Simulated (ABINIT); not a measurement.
# Al2O3 (Corundum): the gap under hydrostatic strain

Aim: the gap of Al2O3 (Corundum) under hydrostatic strain, by PBE and G0W0.

Main program and level: ABINIT 10.8.3; PBE and many-body steps on it, plane waves.

**1. The starting structure**

Symmetry: R-3c, No. 167, trigonal system. Conventional cell: a = 4.760 Å, b = 4.760 Å, c = 12.996 Å, α = 90.00°, β = 90.00°, γ = 120.00°. Nearest to Al lie 6 O at 1.86 to 1.97 Å. Nearest to O lie 4 Al at 1.86 to 1.97 Å. Farther neighbours and most contacts between anions are not listed.

Geometry: measured (diffraction), ions relaxed with ABINIT, PBE. The runs that relaxed it are not among those shown.

**2. Ground state**

This step: ABINIT 10.8.3; DFT, PBE, plane waves, norm-conserving pseudopotentials.

The ground-state density comes first.

Contents of run.abi:

```
acell 3*1.0 Angstrom
rprim 
  2.380249999995 1.374237978213 4.331866666707
  -2.380249999995 1.374237978213 4.331866666707
  -0.000000000000 -2.748475956495 4.331866666685
ntypat 2
znucl 13 8
natom 10
typat 1 1 1 1 2 2 2 2 2 2
xred 
  0.351992890406 0.351992890406 0.351992890406
  0.148007109594 0.148007109594 0.148007109594
  0.648007109594 0.648007109594 0.648007109594
  0.851992890406 0.851992890406 0.851992890406
  0.556266402585 0.943733597415 0.250000000000
  0.250000000000 0.556266402585 0.943733597415
  0.943733597415 0.250000000000 0.556266402585
  0.443733597415 0.056266402585 0.750000000000
  0.750000000000 0.443733597415 0.056266402585
  0.056266402585 0.750000000000 0.443733597415
pp_dirpath "pseudos"
pseudos "Al.upf, O.upf"
ecut 36
ngkpt 6 6 6
nshiftk 1
shiftk 0 0 0
kptopt 1
chksymbreak 0
nband 33
occopt 1
tolvrs 1e-10
nstep 60
prtwf 0
optforces 0
optstress 0
indata_prefix "in"
outdata_prefix "out"
tmpdata_prefix "tmp"
```

The run is started by

```
$ OMP_NUM_THREADS=1 mpirun -n 4 abinit run.abi > log
```

Numbers of over 12 decimals in the logs are rounded to 6 here.

The log of the run:

```text
.Version 10.8.3 of ABINIT. v10.8.2 released Aug 2026.

 Symmetries : space group R-3 c (#167); Bravais hR (rhombohedral)
================================================================================
 Values of the parameters that define the memory need of the present run
     intxc =       0    ionmov =       0      iscf =       7    lmnmax =       6
     lnmax =       6     mgfft =      54  mpssoang =       3    mqgrid =    3001
     natom =      10  nloc_mem =       1    nspden =       1   nspinor =       1
[...]
psp_core            :  4.47583638932495E+00
local_psp           : -7.93458090175402E+01
non_local_psp       : -1.47210371640495E+01
total_energy        : -1.09118271271145E+02
total_energy_eV     : -2.96925942605287E+03
band_energy         : -2.03296955880949E+00

== END DATASET(S) ==============================================================
================================================================================

 -outvars: echo values of variables after computation  --------
           etotal     -1.0911827127E+02
            nband          33
             nkpt          32
          spgroup         167
 [... the other variables as echoed above ...]

 Calculation completed.
```

Elapsed: 2.2 min, on 4 MPI ranks of Arm Neoverse N1, shared host; peak memory 0.47 GiB; 8.8 min of CPU time.

This step gave:

```yaml
total_energy: -2969.2594 eV
gap: 6.277 eV
k_of_the_valence_top: 0, 0, 0
k_of_the_conduction_bottom: 0, 0, 0
least_direct_gap: 6.277 eV
```

The gap is direct, at Γ.

**3. Empty states on the mesh, 2×2×2 mesh, 149 bands**

The sums over transitions need many empty states on a uniform mesh; this step solves for them.

Edit run.abi of step 2 so:

```diff
@@ -23,3 +23,3 @@
 ecut 36
-ngkpt 6 6 6
+ngkpt 2 2 2
 nshiftk 1
@@ -28,9 +28,10 @@
 chksymbreak 0
-nband 33
-occopt 1
-tolvrs 1e-10
+iscf -2
+irdden 1
+istwfk *1
+nband 149
+nbdbuf 12
+tolwfr 1e-09
 nstep 60
-prtwf 0
-optforces 0
-optstress 0
+prtvol 0
 indata_prefix "in"
```

The log of the run:

```text
.Version 10.8.3 of ABINIT. v10.8.2 released Aug 2026.

 Symmetries : space group R-3 c (#167); Bravais hR (rhombohedral)
[... echo of the input left out ...]
== DATASET  1 ==================================================================
-   mpi_nproc: 4, omp_nthreads: 1 (-1 if OMP is not activated)

--- !DatasetInfo
iteration_state: {dtset: 1, }
dimensions: {natom: 10, nkpt: 4, mband: 149, nsppol: 1, nspinor: 1, nspden: 1, mpw: 5936, }
cutoff_energies: {ecut:  36.0, pawecutdg:  -1.0, }
[...]
2.36486    2.38998    2.39775    2.39775    2.40130    2.40130    2.40188    2.41862
   2.43874    2.43874    2.47200    2.47548    2.49424    2.49424    2.57251    2.59692
   2.59791    2.59963    2.60137    2.61195    2.61393
 prteigrs : prtvol=0 or 1, do not print more k-points.

== END DATASET(S) ==============================================================
================================================================================

 -outvars: echo values of variables after computation  --------
            nband         149
             nkpt           4
          spgroup         167
 [... the other variables as echoed above ...]

 Calculation completed.
```

Elapsed: 61 s, on 4 MPI ranks; peak memory 0.39 GiB; 4 min of CPU time.

This step gave:

```yaml
gap: 6.277 eV
k_of_the_valence_top: 0, 0, 0
k_of_the_conduction_bottom: 0, 0, 0
least_direct_gap: 6.277 eV
k_points_computed: 4
lowest_point_of_the_top_converged_band_above_the_valence_top: 61.1897 eV
```

On this mesh the gap is 6.277 eV.

**4. Screening, 2×2×2 mesh, 137 bands, screening to 114.3 eV**

The RPA dielectric matrix is built and inverted for each q.

This step: RPA screening on PBE, plane waves, norm-conserving pseudopotentials.

Edit run.abi of step 3 so:

```diff
@@ -28,10 +28,11 @@
 chksymbreak 0
-iscf -2
-irdden 1
 istwfk *1
-nband 149
-nbdbuf 12
-tolwfr 1e-09
-nstep 60
-prtvol 0
+occopt 1
+irdwfk 1
+optdriver 3
+nband 137
+ecuteps 4.2
+inclvkb 2
+awtr 1
+symchi 1
 indata_prefix "in"
```

The log of the run:

```text
.Version 10.8.3 of ABINIT. v10.8.2 released Aug 2026.

 Symmetries : space group R-3 c (#167); Bravais hR (rhombohedral)
[... echo of the input left out ...]
== DATASET  1 ==================================================================
-   mpi_nproc: 4, omp_nthreads: 1 (-1 if OMP is not activated)

--- !DatasetInfo
iteration_state: {dtset: 1, }
dimensions: {natom: 10, nkpt: 4, mband: 137, nsppol: 1, nspinor: 1, nspden: 1, mpw: 5936, }
cutoff_energies: {ecut:  36.0, pawecutdg:  -1.0, }
[...]
--------------------------------------------------------------------------------
[... chi0 elements left out ...]
 For q-point:  0.000010 0.000020 0.000030
  dielectric constant =   3.1109
  dielectric constant without local fields =   3.3238

  Average fulfillment of the sum rule on Im[epsilon] for q-point    1 :     59.76  [%]
[... wings left out ...]
  q-point number  2        q = ( 0.500000, 0.000000, 0.000000) [r.l.u.]
--------------------------------------------------------------------------------
[... chi0 elements left out ...]
  Average fulfillment of the sum rule on Im[epsilon] for q-point    2 :     65.50  [%]

 [... 2 further q-points ...]
```

Wall time 54 s (4 MPI ranks); peak memory 1.2 GiB; 3.6 min of CPU time.

Numbers from this step:

```yaml
eps_infinity_with_local_fields_on_this_mesh_along_the_program_s_q_direction: 3.111
the_same_without_local_fields: 3.324
plasma_frequency: 27.90 eV
plane_waves_in_the_screening_matrix: 235
```

Local fields lower ε∞ by 6 %. On a Γ-centred mesh this coarse the value itself is usually too large, while a short band sum pulls it down.

**5. G0W0, strain +0 %**

The self-energy is evaluated for the states that the input lists, and the levels follow from it, in one-shot runs by the linearised quasiparticle equation.

This step: G0W0 on PBE, plane waves, norm-conserving pseudopotentials.

Edit run.abi of step 4 so:

```diff
@@ -31,8 +31,21 @@
 irdwfk 1
-optdriver 3
+optdriver 4
 nband 137
+gwcalctyp 0
+ecutsigx 36
+symsigma 1
+nkptgw 4
+kptgw 
+  0.0000000000 0.0000000000 0.0000000000
+  0.5000000000 0.0000000000 0.0000000000
+  0.5000000000 0.5000000000 0.0000000000
+  0.5000000000 0.5000000000 0.5000000000
+bdgw 
+  22 26
+  23 26
+  23 26
+  21 26
 ecuteps 4.2
-inclvkb 2
-awtr 1
-symchi 1
+irdscr 1
+ppmodel 1
 indata_prefix "in"
```

The log of the run:

```text
.Version 10.8.3 of ABINIT. v10.8.2 released Aug 2026.

 Symmetries : space group R-3 c (#167); Bravais hR (rhombohedral)
[... echo of the input left out ...]
== DATASET  1 ==================================================================
-   mpi_nproc: 4, omp_nthreads: 1 (-1 if OMP is not activated)

--- !DatasetInfo
iteration_state: {dtset: 1, }
dimensions: {natom: 10, nkpt: 4, mband: 137, nsppol: 1, nspinor: 1, nspden: 1, mpw: 5936, }
cutoff_energies: {ecut:  36.0, pawecutdg:  -1.0, }
electrons: {nelect:   4.80000000E+01, charge:   0.00000000E+00, occopt:   1.00000000E+00, tsmear:   1.00000000E-02, }

 SIGMA: Calculation of the GW corrections

 Based on a program developped by R.W. Godby, V. Olevano, G. Onida, and L. Reining.
 Incorporated in ABINIT by V. Olevano, G.-M. Rignanese, and M. Torrent.
.Using double precision arithmetic ; gwpc =  8

[... cell and pseudopotentials left out ...]
--------------------------------------------------------------------------------

 ==== K-mesh for the wavefunctions ====
 Number of points in the irreducible wedge :     4
[... list of points left out ...]
 Together with 12 symmetry operations and time-reversal symmetry
 yields     8 points in the full Brillouin Zone.

 ==== Q-mesh for screening function ====
 Number of points in the irreducible wedge :     4
[... list of points left out ...]
 Together with 12 symmetry operations and time-reversal symmetry
 yields     8 points in the full Brillouin Zone.

 vcoul_init : cutoff-mode = AUXILIARY_FUNCTION
 q-points for optical limit:   1
     1)      0.000010    0.000020    0.000030
 setmesh: FFT mesh size selected  =    54x   54x   54
          total number of points  =       157464

 Number of electrons calculated from density =   48.0000; Expected =   48.0000
 average of density, n =  0.083663
 r_s =    1.4184
 omega_plasma =   27.9012 [eV]

 === KS Band Gaps ===
  >>>> For spin  1
   Minimum direct gap =   6.2772 [eV], located at k-point      :   0.0000  0.0000  0.0000
   Fundamental gap    =   6.2772 [eV], Top of valence bands at :   0.0000  0.0000  0.0000
                                       Bottom of conduction at :   0.0000  0.0000  0.0000
 SIGMA fundamental parameters:
 PLASMON POLE MODEL  1
 number of plane-waves for SigmaX                 5879
 number of plane-waves for SigmaC and W            235
 number of plane-waves for wavefunctions          5879
 number of bands                                   137
 number of independent spin polarizations            1
 number of spinorial components                      1
 number of k-points in IBZ                           4
 number of q-points in IBZ                           4
 number of symmetry operations                      12
 number of k-points in BZ                            8
 number of q-points in BZ                            8
 number of frequencies for dSigma/dE                 9
 frequency step for dSigma/dE [eV]                0.25
 number of omega for Sigma on real axis              0
 max omega for Sigma on real axis  [eV]           0.00
 zcut for avoiding poles [eV]                     0.10

 EPSILON^-1 parameters (SCR file):
 dimension of the eps^-1 matrix on file            235
 dimension of the eps^-1 matrix used               235
 number of plane-waves for wavefunctions          5879
 number of bands                                   137
 number of q-points in IBZ                           4
 number of frequencies                               2
 number of real frequencies                          1
 number of imag frequencies                          1

 matrix elements of self-energy operator (all in [eV])

 Perturbative Calculation

--- !SelfEnergy_ee
iteration_state: {dtset: 1, }
kpoint     : [   0.000,    0.000,    0.000, ]
spin       : 1
KS_gap     :    6.277
QP_gap     :    8.314
Delta_QP_KS:    2.037
data: !SigmaeeData |
     Band     E0 <VxcDFT>   SigX SigC(E0)      Z dSigC/dE  Sig(E)    E-E0       E
       22   5.136 -20.470 -25.363   4.231   0.823  -0.214 -21.015  -0.545   4.591
       23   5.136 -20.470 -25.363   4.231   0.823  -0.214 -21.015  -0.545   4.591
       24   5.172 -20.397 -25.232   4.177   0.824  -0.213 -20.939  -0.542   4.630
[...]
--- !SelfEnergy_ee
iteration_state: {dtset: 1, }
kpoint     : [   0.500,    0.000,    0.000, ]
spin       : 1
KS_gap     :    9.761
QP_gap     :   12.293
Delta_QP_KS:    2.531
data: !SigmaeeData |
     Band     E0 <VxcDFT>   SigX SigC(E0)      Z dSigC/dE  Sig(E)    E-E0       E
[...]
--- !SelfEnergy_ee
iteration_state: {dtset: 1, }
kpoint     : [   0.500,    0.500,    0.000, ]
spin       : 1
KS_gap     :    9.931
QP_gap     :   12.092
Delta_QP_KS:    2.161
data: !SigmaeeData |
     Band     E0 <VxcDFT>   SigX SigC(E0)      Z dSigC/dE  Sig(E)    E-E0       E
[...]
--- !SelfEnergy_ee
iteration_state: {dtset: 1, }
kpoint     : [   0.500,    0.500,    0.500, ]
spin       : 1
KS_gap     :    9.082
QP_gap     :   11.445
Delta_QP_KS:    2.362
data: !SigmaeeData |
     Band     E0 <VxcDFT>   SigX SigC(E0)      Z dSigC/dE  Sig(E)    E-E0       E
[...]
25  13.886 -13.820  -8.291  -3.498   0.856  -0.168 -12.081   1.739  15.624
       26  13.886 -13.820  -8.291  -3.498   0.856  -0.168 -12.081   1.739  15.624

 New Fermi energy :        3.240123E-01 Ha ,    8.816824E+00 eV

 === QP Band Gaps ===
  >>>> For spin  1
   Minimum direct gap =   8.3138 [eV], located at k-point      :   0.0000  0.0000  0.0000
   Fundamental gap    =   8.3138 [eV], Top of valence bands at :   0.0000  0.0000  0.0000
                                       Bottom of conduction at :   0.0000  0.0000  0.0000

== END DATASET(S) ==============================================================
================================================================================

 -outvars: echo values of variables after computation  --------
           etotal      0.0000000000E+00
            nband         137
             nkpt           4
          spgroup         167
 [... the other variables as echoed above ...]

 Calculation completed.
```

It took 23 s on 4 MPI ranks; peak memory 0.88 GiB.

Numbers from this step:

* G0W0 gap on the mesh: 8.314 eV
* starting gap on the mesh: 6.277 eV
* k of the valence top: 0, 0, 0
* k of the conduction bottom: 0, 0, 0
* Z at the valence top: 0.824
* Z at the conduction bottom: 0.86
* least direct G0W0 gap on the computed points: 8.314 eV

The gap on the mesh goes from 6.28 eV to 8.31 eV, a correction of +2.04 eV.

**6. G0W0, strain -1 %**

The cell differs from the one that the last finished run ended in (a 5.130 → 5.079 Å, b 5.130 → 5.079 Å, c 5.130 → 5.079 Å).

Contents of run.abi:

```
acell 3*1.0 Angstrom
rprim 
  2.356447499995 1.360495598431 4.288548000040
  -2.356447499995 1.360495598431 4.288548000040
  -0.000000000000 -2.720991196930 4.288548000019
ntypat 2
znucl 13 8
natom 10
typat 1 1 1 1 2 2 2 2 2 2
xred 
  0.351904127042 0.351904127042 0.351904127042
  0.148095872958 0.148095872958 0.148095872958
  0.648095872958 0.648095872958 0.648095872958
  0.851904127042 0.851904127042 0.851904127042
  0.556634139756 0.943365860244 0.250000000000
  0.250000000000 0.556634139756 0.943365860244
  0.943365860244 0.250000000000 0.556634139756
  0.443365860244 0.056634139756 0.750000000000
  0.750000000000 0.443365860244 0.056634139756
  0.056634139756 0.750000000000 0.443365860244
pp_dirpath "pseudos"
pseudos "Al.upf, O.upf"
ecut 36
ngkpt 2 2 2
nshiftk 1
shiftk 0 0 0
kptopt 1
chksymbreak 0
istwfk *1
occopt 1
irdwfk 1
optdriver 4
nband 137
gwcalctyp 0
ecutsigx 36
symsigma 1
nkptgw 4
kptgw 
  0.0000000000 0.0000000000 0.0000000000
  0.5000000000 0.0000000000 0.0000000000
  0.5000000000 0.5000000000 0.0000000000
  0.5000000000 0.5000000000 0.5000000000
bdgw 
  22 26
  23 26
  23 26
  21 26
ecuteps 4.285
irdscr 1
ppmodel 1
indata_prefix "in"
outdata_prefix "out"
tmpdata_prefix "tmp"
```

The log of the run:

```text
.Version 10.8.3 of ABINIT. v10.8.2 released Aug 2026.

 Symmetries : space group R-3 c (#167); Bravais hR (rhombohedral)
[... echo of the input left out ...]
== DATASET  1 ==================================================================
-   mpi_nproc: 4, omp_nthreads: 1 (-1 if OMP is not activated)

--- !DatasetInfo
iteration_state: {dtset: 1, }
dimensions: {natom: 10, nkpt: 4, mband: 137, nsppol: 1, nspinor: 1, nspden: 1, mpw: 5752, }
cutoff_energies: {ecut:  36.0, pawecutdg:  -1.0, }
[...]
Minimum direct gap =   8.7651 [eV], located at k-point      :   0.0000  0.0000  0.0000
   Fundamental gap    =   8.7651 [eV], Top of valence bands at :   0.0000  0.0000  0.0000
                                       Bottom of conduction at :   0.0000  0.0000  0.0000

== END DATASET(S) ==============================================================
================================================================================

 -outvars: echo values of variables after computation  --------
           etotal      0.0000000000E+00
            nband         137
             nkpt           4
          spgroup         167
 [... the other variables as echoed above ...]

 Calculation completed.
```

Elapsed: 23 s, on 4 MPI ranks; peak memory 0.88 GiB; 91 s of CPU time.

Numbers from this step:

```
G0W0 gap on the mesh                         : 8.765 eV
starting gap on the mesh                     : 6.660 eV
k of the valence top                         : 0, 0, 0
k of the conduction bottom                   : 0, 0, 0
least direct G0W0 gap on the computed points : 8.765 eV
```

The gap on the mesh goes from 6.66 eV to 8.77 eV, a correction of +2.10 eV.

Ground state, empty states and screening of this cell were made anew, as for the first cell; those steps are not shown. Geometry: measured (diffraction), ions relaxed with ABINIT, PBE, hydrostatic strain.

**7. G0W0, strain +1 %**

The cell differs from the one that the last finished run ended in (a 5.079 → 5.182 Å, b 5.079 → 5.182 Å, c 5.079 → 5.182 Å).

Contents of run.abi:

```
acell 3*1.0 Angstrom
rprim 
  2.404052499995 1.387980357995 4.375185333374
  -2.404052499995 1.387980357995 4.375185333374
  0.000000000000 -2.775960716060 4.375185333352
ntypat 2
znucl 13 8
natom 10
typat 1 1 1 1 2 2 2 2 2 2
xred 
  0.352032780257 0.352032780257 0.352032780257
  0.147967219743 0.147967219743 0.147967219743
  0.647967219743 0.647967219743 0.647967219743
  0.852032780257 0.852032780257 0.852032780257
  0.555990658597 0.944009341403 0.250000000000
  0.250000000000 0.555990658597 0.944009341403
  0.944009341403 0.250000000000 0.555990658597
  0.444009341403 0.055990658597 0.750000000000
  0.750000000000 0.444009341403 0.055990658597
  0.055990658597 0.750000000000 0.444009341403
pp_dirpath "pseudos"
pseudos "Al.upf, O.upf"
ecut 36
ngkpt 2 2 2
nshiftk 1
shiftk 0 0 0
kptopt 1
chksymbreak 0
istwfk *1
occopt 1
irdwfk 1
optdriver 4
nband 137
gwcalctyp 0
ecutsigx 36
symsigma 1
nkptgw 4
kptgw 
  0.0000000000 0.0000000000 0.0000000000
  0.5000000000 0.0000000000 0.0000000000
  0.5000000000 0.5000000000 0.0000000000
  0.5000000000 0.5000000000 0.5000000000
bdgw 
  22 26
  23 26
  23 26
  21 26
ecuteps 4.117
irdscr 1
ppmodel 1
indata_prefix "in"
outdata_prefix "out"
tmpdata_prefix "tmp"
```

The log of the run:

```text
.Version 10.8.3 of ABINIT. v10.8.2 released Aug 2026.

 Symmetries : space group R-3 c (#167); Bravais hR (rhombohedral)
[... echo of the input left out ...]
== DATASET  1 ==================================================================
-   mpi_nproc: 4, omp_nthreads: 1 (-1 if OMP is not activated)

--- !DatasetInfo
iteration_state: {dtset: 1, }
dimensions: {natom: 10, nkpt: 4, mband: 137, nsppol: 1, nspinor: 1, nspden: 1, mpw: 6119, }
cutoff_energies: {ecut:  36.0, pawecutdg:  -1.0, }
[...]
Minimum direct gap =   7.8743 [eV], located at k-point      :   0.0000  0.0000  0.0000
   Fundamental gap    =   7.8743 [eV], Top of valence bands at :   0.0000  0.0000  0.0000
                                       Bottom of conduction at :   0.0000  0.0000  0.0000

== END DATASET(S) ==============================================================
================================================================================

 -outvars: echo values of variables after computation  --------
           etotal      0.0000000000E+00
            nband         137
             nkpt           4
          spgroup         167
 [... the other variables as echoed above ...]

 Calculation completed.
```

The job ended after 23 s (4 MPI ranks; peak memory 0.88 GiB).

Numbers from this step:

```
G0W0 gap on the mesh                         : 7.874 eV
starting gap on the mesh                     : 5.908 eV
k of the valence top                         : 0, 0, 0
k of the conduction bottom                   : 0, 0, 0
least direct G0W0 gap on the computed points : 7.874 eV
```

The gap on the mesh goes from 5.91 eV to 7.87 eV, a correction of +1.97 eV.

Again on this cell's own states.

(Part 1 of 2 ends here.)

[Paths, hosts, dates, memory and timing lines, banners, echoed tables and standing remarks are left out of the program output.]

[Logs are printed without paths, hosts, clocks, repeated set-up lines and the standing remarks that a program may print on its own settings, such as how far it seeks lower states.]

[Runs of the session that timed out or met a known fault of the program may be left out.]

[Hosts, paths, dates, database ids (printed as entryN), source tags and the programs' standing remarks are cut or masked in the printed files.]

[G0W0 gaps are taken among the corrected bands and points alone; a level outside them can change the order at an edge.]

[Where the unnamed code stands beside ABINIT at settings called matched, ABINIT's density can come from a denser mesh and the files from another edition; pairs whose starting gaps differed by over 0.03 eV were left out, so agreement reads better than it is.]
